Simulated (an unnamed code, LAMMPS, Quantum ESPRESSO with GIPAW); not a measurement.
# Melt-quench, DFT and GIPAW on a model amorphous silica with Si-H groups, part 2 of 3

LAMMPS, the unnamed code and Quantum ESPRESSO with GIPAW; PBE.

So far: A classical quench; Relaxation by DFT.

**3. Field gradients**

Nuclei with spin above ½ feel the field gradient, which sets the width and offset of their lines. It is a ground-state property, so one SCF run gives it.

This step: DFT, PBE, plane waves, PAW, scalar-relativistic, field gradients; PAW set soft_1, on the relaxed atoms.

input.yaml

```yaml
crystal:
  lattice:
    - [8.74007193, -0.42396111, -0.24571997]
    - [-0.42396111, 8.79453257, 0.42051142]
    - [-0.24571997, 0.42051142, 8.5436108]
  atoms:
    - { symbol: Si, position: [0.15461646, 0.78174383, 0.71385113] }
    - { symbol: Si, position: [0.39118427, 0.19936577, 0.21306786] }
[... 39 atom lines left out ...]
    - { symbol: O, position: [0.15943819, 0.87583949, 0.53915199] }
    - { symbol: O, position: [0.90957729, 0.5255863, 0.28041053] }
    - { symbol: O, position: [0.95453489, 0.03459999, 0.02588748] }
    - { symbol: O, position: [0.60232121, 0.99119514, 0.96452303] }
    - { symbol: O, position: [0.64711662, 0.70841128, 1.0690596] }
    - { symbol: O, position: [0.13465239, 0.59457997, 0.07476735] }
  symmetry: { detect: false }
kpoints:
  mp_grid: { grid: [2, 2, 2] }
scf:
  occupations: { method: fixed }
hamiltonian:
  xc: pbe
  pseudopotentials: { kind: paw, frozen_core: stored, paw: { folder: soft_1 } }
output:
  forces: true
  stress: true
  efg: { quadrupole_moments_barn: { H: 0.00285783, O: -0.02558 } }
  write_density: true
  write_potential: true
  elf: true
  volumetric_format: npy
```

The run is started by

```
$ dft run input.yaml --threads 5 --pin off --max-ram 12800MiB --backend cpu --events-out ev --progress --plain --runs-dir out
```

The log of the run:

```text
[... set-up, SCF cycles and energies left out ...]
--- PAW observables at the nuclei: V_zz in 10²¹ V/m², potentials from the cell's mean, atoms counted from 1 ---
  atom   1  Si V_zz =    -3.333384   η = 0.5080   by run symmetry: not_imposed
            electrostatic potential = -1353.916529 V   contact ρ = none
  atom   2  Si V_zz =    -1.167109   η = 0.4322   by run symmetry: not_imposed
            electrostatic potential = -1352.894814 V   contact ρ = none
  atom   3  Si V_zz =    +1.225948   η = 0.9001   by run symmetry: not_imposed
            electrostatic potential = -1353.199516 V   contact ρ = none
  atom   4  Si V_zz =    -0.981468   η = 0.4128   by run symmetry: not_imposed
            electrostatic potential = -1353.247396 V   contact ρ = none
  atom   5  Si V_zz =    +2.608737   η = 0.2981   by run symmetry: not_imposed
            electrostatic potential = -1353.144658 V   contact ρ = none
  atom   6  Si V_zz =    -2.498370   η = 0.3223   by run symmetry: not_imposed
            electrostatic potential = -1353.849352 V   contact ρ = none
  atom   7  Si V_zz =    +2.290638   η = 0.4218   by run symmetry: not_imposed
            electrostatic potential = -1352.828945 V   contact ρ = none
  atom   8  Si V_zz =    +0.734307   η = 0.2738   by run symmetry: not_imposed
            electrostatic potential = -1353.261237 V   contact ρ = none
  atom   9  Si V_zz =    +1.002941   η = 0.4077   by run symmetry: not_imposed
            electrostatic potential = -1353.196063 V   contact ρ = none
  atom  10  Si V_zz =    +1.395275   η = 0.7570   by run symmetry: not_imposed
            electrostatic potential = -1353.043984 V   contact ρ = none
  atom  11  Si V_zz =    -4.183159   η = 0.7686   by run symmetry: not_imposed
            electrostatic potential = -1353.711488 V   contact ρ = none
  atom  12  Si V_zz =    +1.983464   η = 0.8989   by run symmetry: not_imposed
            electrostatic potential = -1353.138167 V   contact ρ = none
  atom  13  Si V_zz =    -3.897308   η = 0.5962   by run symmetry: not_imposed
            electrostatic potential = -1353.903787 V   contact ρ = none
  atom  14  Si V_zz =    +1.324282   η = 0.9043   by run symmetry: not_imposed
            electrostatic potential = -1352.856102 V   contact ρ = none
  atom  15  Si V_zz =    +0.867366   η = 0.5704   by run symmetry: not_imposed
            electrostatic potential = -1352.973776 V   contact ρ = none
  atom  16  H  V_zz =    +1.391717   η = 0.0169   by run symmetry: not_imposed   C_q = +0.0962 MHz
            electrostatic potential = -39.648267 V   contact ρ = none
  atom  17  H  V_zz =    +1.403204   η = 0.0052   by run symmetry: not_imposed   C_q = +0.0970 MHz
            electrostatic potential = -39.664401 V   contact ρ = none
  atom  18  H  V_zz =    +1.384382   η = 0.0453   by run symmetry: not_imposed   C_q = +0.0957 MHz
            electrostatic potential = -39.682436 V   contact ρ = none
  atom  19  H  V_zz =    +1.381404   η = 0.0030   by run symmetry: not_imposed   C_q = +0.0955 MHz
            electrostatic potential = -39.698723 V   contact ρ = none
  atom  20  O  V_zz =   +11.374811   η = 0.0965   by run symmetry: not_imposed   C_q = -7.0356 MHz
            electrostatic potential = -617.538390 V   contact ρ = none
  atom  21  O  V_zz =    +8.845440   η = 0.7648   by run symmetry: not_imposed   C_q = -5.4711 MHz
            electrostatic potential = -617.864733 V   contact ρ = none
  atom  22  O  V_zz =    +9.277938   η = 0.3543   by run symmetry: not_imposed   C_q = -5.7386 MHz
            electrostatic potential = -617.758256 V   contact ρ = none
  atom  23  O  V_zz =   +10.174529   η = 0.3646   by run symmetry: not_imposed   C_q = -6.2932 MHz
            electrostatic potential = -617.589021 V   contact ρ = none
  atom  24  O  V_zz =    +9.446404   η = 0.3401   by run symmetry: not_imposed   C_q = -5.8428 MHz
            electrostatic potential = -617.754768 V   contact ρ = none
  atom  25  O  V_zz =    +9.728826   η = 0.2757   by run symmetry: not_imposed   C_q = -6.0175 MHz
[...]
atom  26  O  V_zz =    +8.625408   η = 0.4590   by run symmetry: not_imposed   C_q = -5.3350 MHz
[...]
atom  27  O  V_zz =   +10.607688   η = 0.0405   by run symmetry: not_imposed   C_q = -6.5611 MHz
[...]
atom  28  O  V_zz =   +10.070428   η = 0.4272   by run symmetry: not_imposed   C_q = -6.2288 MHz
[...]
atom  29  O  V_zz =    +9.184074   η = 0.3684   by run symmetry: not_imposed   C_q = -5.6805 MHz
[...]
atom  30  O  V_zz =    +9.894252   η = 0.1505   by run symmetry: not_imposed   C_q = -6.1198 MHz
[...]
atom  31  O  V_zz =    +9.734907   η = 0.3636   by run symmetry: not_imposed   C_q = -6.0213 MHz
[...]
atom  32  O  V_zz =   +10.127319   η = 0.0409   by run symmetry: not_imposed   C_q = -6.2640 MHz
[...]
atom  33  O  V_zz =    +9.896247   η = 0.0889   by run symmetry: not_imposed   C_q = -6.1210 MHz
[...]
atom  34  O  V_zz =    +8.705431   η = 0.4216   by run symmetry: not_imposed   C_q = -5.3845 MHz
[...]
atom  35  O  V_zz =   +10.555858   η = 0.1491   by run symmetry: not_imposed   C_q = -6.5290 MHz
[...]
atom  36  O  V_zz =    +9.918316   η = 0.2626   by run symmetry: not_imposed   C_q = -6.1347 MHz
[...]
atom  37  O  V_zz =   +10.096506   η = 0.1561   by run symmetry: not_imposed   C_q = -6.2449 MHz
[...]
atom  38  O  V_zz =   +11.465242   η = 0.0384   by run symmetry: not_imposed   C_q = -7.0915 MHz
[...]
atom  39  O  V_zz =    +9.821617   η = 0.3208   by run symmetry: not_imposed   C_q = -6.0749 MHz
[...]
atom  40  O  V_zz =    +9.360238   η = 0.2837   by run symmetry: not_imposed   C_q = -5.7895 MHz
            electrostatic potential = -617.803822 V   contact ρ = none
  atom  41  O  V_zz =   +10.322235   η = 0.2571   by run symmetry: not_imposed   C_q = -6.3845 MHz
            electrostatic potential = -617.721197 V   contact ρ = none
  atom  42  O  V_zz =    +8.583680   η = 0.2216   by run symmetry: not_imposed   C_q = -5.3092 MHz
            electrostatic potential = -617.921045 V   contact ρ = none
  atom  43  O  V_zz =    +8.838024   η = 0.4481   by run symmetry: not_imposed   C_q = -5.4665 MHz
            electrostatic potential = -617.686671 V   contact ρ = none
  atom  44  O  V_zz =    +9.885932   η = 0.3331   by run symmetry: not_imposed   C_q = -6.1147 MHz
            electrostatic potential = -617.773245 V   contact ρ = none
  atom  45  O  V_zz =    +8.510555   η = 0.3481   by run symmetry: not_imposed   C_q = -5.2640 MHz
            electrostatic potential = -617.943051 V   contact ρ = none
  atom  46  O  V_zz =    +8.711945   η = 0.3594   by run symmetry: not_imposed   C_q = -5.3885 MHz
            electrostatic potential = -617.837442 V   contact ρ = none
  atom  47  O  V_zz =    +9.664126   η = 0.3460   by run symmetry: not_imposed   C_q = -5.9775 MHz
            electrostatic potential = -617.555156 V   contact ρ = none
--- Band table (eV; the first three rows and the last of 8) ---
[...]
```

The job ended after 45 s (5 threads of Intel Xeon at 2.30GHz, shared host; peak memory 2.8 GiB).

The largest coupling is 7.1 MHz, on O38 (bridging Si-O-Si).

Electrostatic potential energy in the bc plane at fractional x = 0.386, with atoms of Si and H and O within 0.2 Å of it. With pseudopotentials it is smooth inside the atoms' cores, unlike the true potential.

Ten even steps from '_' (-34 eV) to '@' (9 eV), each cell a mean:
```
@@@@@@@@@@@@@@@@@@@@@@@@@@@@@@@@@@@@@@@@@@@@@@@@@@
@@@@@@%%@@@@@@@@@@@@@@@@@@@@@@@@@@@@@@@@@@@@@@@@@@
@@@@%%##%%@@@@@@@@@@@@@@@@@@@@@@@@@@@@@@@@@@@@@@@@
@@@@##::==%%@@@@@@@@@@@@@@@@@@@@@@@@@@@@@@@@@@@@@@
@@@@##::==%%@@@@@@@@@@@@@@@@@@%%%%**++%%@@@@@@@@@@
@@@@@@%%%%@@@@@@@@@@@@@@@@@@%%##**--::**@@@@@@@@@@
@@@@@@@@@@@@@@@@@@@@@@@@@@%%##++----==##@@@@@@@@@@
@@@@@@@@@@@@@@@@@@@@@@@@%%####--..::++%%@@@@@@@@@@
@@@@@@@@@@@@@@@@@@@@@@++::::++==..::++%%@@@@@@@@@@
@@@@@@@@@@@@@@@@@@@@%%::____--**++++##%%@@@@@@@@@@
@@@@@@@@@@@@@@@@@@@@%%--____==%%%%%%%%@@@@@@@@@@@@
@@@@@@@@@@@@@@@@@@@@%%**====##%%@@@@@@@@@@@@@@@@@@
@@@@@@@@@@@@@@@@@@%%##==--++##%%@@@@@@@@@@@@@@@@@@
%%%%@@@@@@@@@@@@%%##++..__..++%%@@@@@@@@@@@@@@@@@@
::..==%%@@@@%%++::::==______--++##@@@@@@@@@@@@@@%%
..____**####**..____----..::--__..**@@@@@@@@@@@@##
--__..==----==..____==##****++__..++@@@@@@@@@@@@%%
%%**++::__....--::--##%%%%%%%%++==##%%@@@@@@@@@@@@
@@%%**..--**..--##%%@@@@@@@@@@@@%%%%%%%%@@@@@@@@@@
@@%%##::__::__==##@@@@@@@@@@@@@@@@%%%%%%##%%@@@@@@
@@@@%%**::..--**%%@@@@@@@@@@@@@@@@@@%%==__..**@@@@
@@@@%%%%##**##%%@@@@@@@@@@@@@@@@@@@@%%::____--@@@@
@@@@@@@@%%%%@@@@@@@@@@@@@@@@@@@@@@@@@@==____==@@@@
@@@@@@@@@@@@@@@@@@@@@@@@@@@@@@@@@@@@@@%%++++%%@@@@
```
Columns run along b (8.8 Å; values clipped at the 3rd and 97th percentile), rows up along c (8.6 Å). Atoms in or near the plane, at fractional coordinates: Si at (0.20, 0.21), H at (0.14, 0.82), O at (0.51, 0.58), O at (0.83, 0.08), O at (0.34, 0.32).

Valence density in the bc plane at fractional x = 0.386, with atoms of Si and H and O within 0.2 Å of it. It is the smooth field of the valence electrons, not physical close to the nuclei.

Ten steps, logarithmic in the rise over the least value, from '0' (0.0 e/Å³) to '9' (7.1 e/Å³), each cell a mean:
```
0111111000000000001233210
0123321000000000001111100
1244431000000000122110000
1246531000000001344310000
0246531000000012466531000
0123321000000113577631000
0011110000112223566531000
0000000001245543455421000
0000000001368764333321000
0000000001479974323221100
0000000001479974222222100
1000000001356753212222110
2221001122344442211121111
4542112444433344321111123
7874224687543456542100125
8986335899743568763100125
7876446899743468863100124
5665335677532356653211113
2343223444321124433232111
1123222322100011223455321
0112333211000000124688631
0012333210000000125799741
0011232210000000024799741
0011122100000000012466531
```
Columns run along b (8.8 Å), rows up along c (8.6 Å). Atoms in or near the plane, at fractional coordinates: Si at (0.20, 0.21), H at (0.14, 0.82), O at (0.51, 0.58), O at (0.83, 0.08), O at (0.34, 0.32).

**4. The SCF step for GIPAW**

gipaw.x reads the ground state of pw.x, so the SCF is repeated there with files that carry the core reconstruction and a tight threshold. One k-point at (¼, ¼, ¼) stands for the zone, which converges faster than Γ at the same cost.

A patched development version of Quantum ESPRESSO. The PAW files were made with ld1.x from the pslibrary 1.0.0 recipes, with GIPAW reconstruction switched on.

scf.in

```
&control
  calculation = 'scf'
  prefix = 'x'
  outdir = './tmp/'
  pseudo_dir = './'
/
&system
  ibrav = 0
  nat = 47
  ntyp = 3
  ecutwfc = 50
  ecutrho = 330
  nbnd = 116
  nosym = .true.
/
&electrons
  conv_thr = 1.0d-09
  mixing_beta = 0.7
  electron_maxstep = 100
/
ATOMIC_SPECIES
  Si 28.085 Si.pbe-n-kjpaw_psl.1.0.0-gipaw.UPF
  H 1.008 H.pbe-kjpaw_psl.1.0.0-gipaw.UPF
  O 15.999 O.pbe-n-kjpaw_psl.1.0.0-gipaw.UPF
CELL_PARAMETERS angstrom
  8.74007193 -0.42396111 -0.24571997
  -0.42396111 8.79453257 0.42051142
  -0.24571997 0.42051142 8.54361080
ATOMIC_POSITIONS crystal
  Si 0.15461646 0.78174383 0.71385113
  Si 0.39118427 0.19936577 0.21306786
  Si 0.95443241 0.97276079 0.85425487
  Si 0.73234920 0.67514270 0.91355767
  Si 0.44140108 0.49698125 0.39842101
  Si 0.76584280 0.42336871 0.36756861
  Si 0.55849727 0.96132377 0.42617554
  Si 0.56222185 0.85643921 0.10348621
  Si 0.04583314 0.14752636 0.14569871
  Si 0.45991076 0.66459799 0.66746390
  Si 0.53414717 0.15522908 0.90875845
  Si 0.24100067 0.71767108 0.17630609
  Si 0.04209026 0.89052396 0.38443506
  Si 0.76457306 0.19280831 0.64683164
  Si 0.96954983 0.49549102 0.10837244
  H 0.38271331 0.13979234 0.82422320
  H 0.89199965 0.80734390 0.41895610
  H 0.71173572 0.29627561 0.27279414
  H 0.03407346 0.65252169 0.71552030
  O 0.66881716 0.07746147 0.52900922
  O 0.40808397 0.50635568 0.58302914
  O 0.62659107 0.53281345 0.38026009
  O 0.51652653 0.23599782 0.07411443
  O 0.32002370 0.71411017 0.76299508
  O 0.84575757 0.54205891 0.96635204
  O 0.01812143 0.07103048 0.32513066
  O -0.01854846 0.31357920 0.11052701
  O 0.41691687 0.05235396 0.34122630
  O 0.82208696 0.35174761 0.54337752
  O 0.60341412 0.61793524 0.78418455
  O 0.63496368 0.90350222 0.27479121
  O 0.33802057 0.62522820 0.31323270
  O 0.37444147 0.82544721 0.08348768
  O 0.12034486 0.90834783 0.83341754
  O 0.38570664 0.33816595 0.32366846
  O 0.82571208 0.82916640 0.83537167
  O 0.12228993 0.82226250 0.24216916
  O 0.50825309 0.81091636 0.54258072
  O 0.91546997 0.11048519 0.72040997
  O 0.22846265 0.16798995 0.11579812
  O 0.65998716 0.23889571 0.78520583
  O 0.15943819 0.87583949 0.53915199
  O 0.90957729 0.52558630 0.28041053
  O 0.95453489 0.03459999 0.02588748
  O 0.60232121 0.99119514 0.96452303
  O 0.64711662 0.70841128 1.06905960
  O 0.13465239 0.59457997 0.07476735
K_POINTS crystal
  1
  0.25 0.25 0.25 1
```

The run is started by

```
$ mpirun -np 5 pw.x -in scf.in > scf.out
```

The log of the run:

```text
bravais-lattice index     =            0
     lattice parameter (alat)  =      16.5423  a.u.
     unit-cell volume          =    4407.8690 (a.u.)^3
     number of atoms/cell      =           47
     number of atomic types    =            3
     number of electrons       =       232.00
     number of Kohn-Sham states=          116
     kinetic-energy cutoff     =      50.0000  Ry
     charge density cutoff     =     330.0000  Ry
     scf convergence threshold =      1.0E-09
     mixing beta               =       0.7000
     number of iterations used =            8  plain     mixing
     Exchange-correlation= SLA-PW-PBX-PBC
                           (   1   4   3   4   0   0   0)
[...]
Si                4.00    28.08500     Si( 1.00)
     H                 1.00     1.00800     H ( 1.00)
     O                 6.00    15.99900     O ( 1.00)

     No symmetry found
[...]
number of k points=     1
[...]
Dense  grid:   446247 G-vectors     FFT dimensions: (  96, 100,  96)

     Smooth grid:   210599 G-vectors     FFT dimensions: (  75,  75,  75)

     Check: negative core charge=   -0.000003

     Initial potential from superposition of free atoms

     starting charge     231.9915, renormalised to     232.0000
     Starting wfcs are  176 randomized atomic wfcs

     Self-consistent Calculation

     iteration #  1     ecut=    50.00 Ry     beta= 0.70
     Davidson diagonalization with overlap
     ethr =  1.00E-02,  avg # of iterations =  2.0

     total energy              =   -1866.66934798 Ry
     estimated scf accuracy    <      14.12520000 Ry

     iteration #  2     ecut=    50.00 Ry     beta= 0.70
     Davidson diagonalization with overlap
     ethr =  6.09E-03,  avg # of iterations =  6.0

     total energy              =   -1875.45206122 Ry
     estimated scf accuracy    <       4.67452433 Ry

     iteration #  3     ecut=    50.00 Ry     beta= 0.70
     Davidson diagonalization with overlap
     ethr =  2.01E-03,  avg # of iterations =  2.0

     total energy              =   -1875.35476434 Ry
     estimated scf accuracy    <       1.49120747 Ry

     iteration #  4     ecut=    50.00 Ry     beta= 0.70
     Davidson diagonalization with overlap
     ethr =  6.43E-04,  avg # of iterations =  8.0

     total energy              =   -1876.36090973 Ry
     estimated scf accuracy    <       0.26303666 Ry

     iteration #  5     ecut=    50.00 Ry     beta= 0.70
     Davidson diagonalization with overlap
     ethr =  1.13E-04,  avg # of iterations =  4.0

     total energy              =   -1876.51022514 Ry
     estimated scf accuracy    <       0.02508264 Ry

     iteration #  6     ecut=    50.00 Ry     beta= 0.70
     Davidson diagonalization with overlap
     ethr =  1.08E-05,  avg # of iterations = 10.0

     total energy              =   -1876.49858498 Ry
     estimated scf accuracy    <       0.15017814 Ry

[...]
total energy              =   -1876.52465756 Ry
[...]
iteration # 21     ecut=    50.00 Ry     beta= 0.70
     Davidson diagonalization with overlap
     ethr =  2.49E-12,  avg # of iterations =  7.0

     total energy              =   -1876.52465757 Ry
     estimated scf accuracy    <       0.00000001 Ry

     iteration # 22     ecut=    50.00 Ry     beta= 0.70
     Davidson diagonalization with overlap
     ethr =  2.49E-12,  avg # of iterations =  1.0

     total energy              =   -1876.52465756 Ry
     estimated scf accuracy    <       0.00000001 Ry

     iteration # 23     ecut=    50.00 Ry     beta= 0.70
     Davidson diagonalization with overlap
     ethr =  2.49E-12,  avg # of iterations =  4.0

     End of self-consistent calculation
     [one-electron energies left out]

!    total energy              =   -1876.52465756 Ry
     total all-electron energy =    -12924.425452 Ry
     estimated scf accuracy    <          2.5E-10 Ry

     The total energy is the sum of the following terms:
     one-electron contribution =    -746.89890701 Ry
     hartree contribution      =     492.57460304 Ry
     xc contribution           =    -309.60654927 Ry
     ewald contribution        =    -511.02436161 Ry
     one-center paw contrib.   =    -801.56944272 Ry

     convergence has been achieved in  23 iterations
[...]
JOB DONE.
```

(Part 2 of 3 ends here.)

[Banner, clock, file and message-heading lines were taken out of the pw.x and gipaw.x logs.]

[Logs are printed without paths, hosts, clocks, repeated set-up lines and the standing remarks that a program may print on its own settings, such as how far it seeks lower states.]

[Hosts, paths, dates, database ids (printed as entryN), source tags and the programs' standing remarks are cut or masked in the printed files.]

[Where a shifted k mesh is named, it is that of the shielding runs; field gradients and relaxations by the unnamed code can have run on the unshifted mesh.]

[This study's Quantum ESPRESSO runs used a patched development version (8.0dev).]
